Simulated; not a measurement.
# Dipole repulsion and the weakening of the O–surface bond on Rh(111) between 1/4 and 1 monolayer

Oxygen binds less strongly to Rh(111) as the layer fills, and any model of desorption or catalytic oxidation needs to know by how much. The work function rises at the same time, so the adatoms carry dipoles with their negative ends outwards, and parallel dipoles repel. A work-function change is far easier to measure than a binding energy. I want to know how much of the weakening it accounts for.

## From work function to dipole

I treat each adatom as a charge q at height d above the image plane of a perfect conductor, with dipole μ = qd, positive when the positive end points outwards. With n adatoms per area, the charge sheet and its counter-charge on the metal form a capacitor with field nq/ε₀ across the gap d. The potential outside changes by nqd/ε₀, and an electron leaving the metal gains or loses that step:

Δφ = −e n μ/ε₀

## From dipole to repulsion

Two adatoms a distance r apart repel directly, and each is attracted by the other's image, which lies 2d lower. The energy of charges before a conductor is half the sum of charge times potential, and the two halves of the pair add up to

w(r) = (q²/4πε₀) [1/r − 1/√(r² + 4d²)]

For r much larger than d, the second term is 1/r − 2d²/r³, so

w(r) ≈ 2μ²/(4πε₀r³)

This is the point-dipole approximation. It overstates the bracket at every finite d.

Each pair belongs to two adatoms, so one adatom carries half the sum over its neighbours:

½ Σ w = (μ²/4πε₀) Σ 1/r³ = μ² S n^(3/2)/(4πε₀)

Both layers form triangular nets, with r² = a²(i² + ij + j²) and n = 2/(√3 a²). To obtain S, I sum 1/r³ over all net points out to a large radius R, leaving out the origin, and replace the rest by an integral:

∫ (2πr n/r³) dr from R to ∞ = 2πn/R

Dividing the total by n^(3/2) gives S, the same for both coverages.

## Letting the dipoles shrink

The field of the neighbours opposes each dipole. I give the adatom a polarisability α and a lone-adatom dipole μ₀, and write its energy in the layer as

U(μ) = (μ − μ₀)²/(2α) + μ² S n^(3/2)/(4πε₀)

Setting dU/dμ = 0 gives

(μ₀ − μ)/α = 2μ S n^(3/2)/(4πε₀)

Dividing by μμ₀/α gives Topping's form:

1/μ = 1/μ₀ + [2αS/(4πε₀μ₀)] n^(3/2)

The same condition turns the polarisation cost into (μ₀ − μ) μ S n^(3/2)/(4πε₀). Adding the repulsion leaves

U = μ μ₀ S n^(3/2)/(4πε₀)

| quantity | symbol | value | unit | origin |
| --- | --- | --- | --- | --- |
| area of the 1×1 cell | A_1 | 6.253 | Å² | from the measured lattice constant |
| work function of the clean face | φ_0 | 5.167 | eV | computed [1] |
| work function at 1/4 ML | φ_1 | 5.686 | eV | computed [1] |
| work function at 1 ML | φ_2 | 6.414 | eV | computed [1] |
| lattice sum Σ 1/r³ over a triangular net, in units of n^(3/2) | S | 8.893 | – | pure number |
| total energy of the clean slab, 1×1 cell | E_clean | −25609.9437 | eV | computed [1] |
| total energy of the cell of 4 surface atoms with one O | E_1 | −1.03006706×10⁵ | eV | computed [1] |
| total energy of the cell of 1 surface atom with one O | E_2 | −26176.040 | eV | computed [1] |

[1] Computed: unnamed code, plane-wave DFT, PBE, built-in PAW.

Constants: e^2/4πε_0 = 14.4 eV Å.

## The numbers

Index 1 is 1/4 ML and index 2 is 1 ML. The adatom densities are

n₁ = 1/(4A₁) = 1/(4 × 6.253 Å²) = 0.03998 Å⁻²

n₂ = 1/A₁ = 1/(6.253 Å²) = 0.1599 Å⁻²

With μ in e Å, the Helmholtz relation becomes μ = −Δφ/[4π(e²/4πε₀)n]. The units are eV/(eV Å × Å⁻²) = Å, multiplying one e.

μ₁ = −(5.686 − 5.167)/(4π × 14.40 × 0.03998) = −0.0717 e Å

μ₂ = −(6.414 − 5.167)/(4π × 14.40 × 0.1599) = −0.0431 e Å

I eliminate the slope from Topping's line at the two coverages to find the lone dipole:

μ₀ = (n₂^(3/2) − n₁^(3/2)) / (n₂^(3/2)/μ₁ − n₁^(3/2)/μ₂)

μ₀ = 0.05595/(−0.8918 + 0.1855) = −0.0792 e Å

Two points fix a line exactly, so this does not test its straightness. The repulsion energies per adatom follow:

U₁ = 14.40 × 8.893 × 0.0717 × 0.0792 × 0.03998^(3/2) = 0.00581 eV

U₂ = 14.40 × 8.893 × 0.0431 × 0.0792 × 0.1599^(3/2) = 0.0280 eV

ΔU = U₂ − U₁ = 0.0280 − 0.00581 = 0.0222 eV

For the whole weakening I use the total energies. The energy of the free oxygen atom enters both adsorption energies equally and cancels:

ΔE_ad = (E₂ − E_clean) − (E₁ − 4E_clean)

ΔE_ad = −566.096 + 566.931 = 0.835 eV

The positive sign means weaker binding at the full layer.

| quantity | by hand | reference | unit | hand value less reference |
| --- | --- | --- | --- | --- |
| change of adsorption energy | 0.0222 | 0.835 (a) | eV | −0.813 |

(a) Full calculation: the total energies in the data.

## What the dipoles leave unexplained

The dipole repulsion supplies about 2.7 % of the computed PBE weakening. The two energies differ so much because one is a part and the other is the whole.

Errors in the inputs cannot change this verdict. If both work-function changes are scaled together, ΔU grows as their square. Filling the whole weakening would take dipoles about six times larger, and a work-function rise of between 7 and 8 eV at the full layer. The extrapolation is no way out either: at fixed μ₁ and μ₂, ΔU is proportional to μ₀, so doubling μ₀ gives only about 0.04 eV. A finite height d would lower the repulsion for a given dipole. The thin slab brings noise of some hundredths of an eV into ΔE_ad, which is small beside the total but as large as the dipole term itself.

The work function sees only the product of charge and height. An oxygen atom can hold considerable charge close to the image plane and still show a small dipole. Neighbours at about 2.7 Å, with spread-out charge and a metal that screens imperfectly over such distances, may then repel electrostatically in ways that Δφ does not reveal. My result therefore limits the dipole part, not all electrostatics.

I conjecture that most of the rest comes from competition for the same metal atoms, with overlap of the adatoms and strain adding to it. In the threefold hollows that oxygen prefers on this face, a rhodium atom touches at most one oxygen at 1/4 ML but three at 1 ML. The energies used here do not separate these causes.

## Use in a desorption experiment

Suppose I follow oxygen coverage with a Kelvin probe and want a desorption model. Near 1000 K, kT is about 0.09 eV, so a rate good to a factor of ten allows an error of about 0.2 eV per O₂ molecule, or 0.1 eV per adatom. The dipole term can be dropped within that limit. Using it as the whole lateral repulsion would miss about 0.8 eV per adatom and ruin the predicted rate.

The computed ΔE_ad is the better starting point. Its numerical noise is tolerable, though the error of PBE comes on top and cannot be judged from these energies. It is also a change in the mean energy per adatom, whereas desorption at a given coverage needs the differential energy. If E_ad(n) is that mean, the differential energy is

d(nE_ad)/dn = E_ad + n dE_ad/dn

The second term is positive where binding weakens with coverage, so the rate model needs energies at intermediate coverages as well.

Wall times in the study that this comes from, which may hold more runs than are used here (PBE, cutoff 420 eV), all on 4 threads of Intel Xeon Platinum 8488C (Sapphire Rapids), shared host:

| run | formula | atoms | k-mesh | wall time |
| --- | --- | --- | --- | --- |
| relaxation of atoms | Rh | 4 | 12×12×1 | 6.6 s |
| relaxation of atoms and DOS | Rh16O | 17 | 6×6×1 | 70 s |
| relaxation of atoms | Rh4O | 5 | 12×12×1 | 15 s |
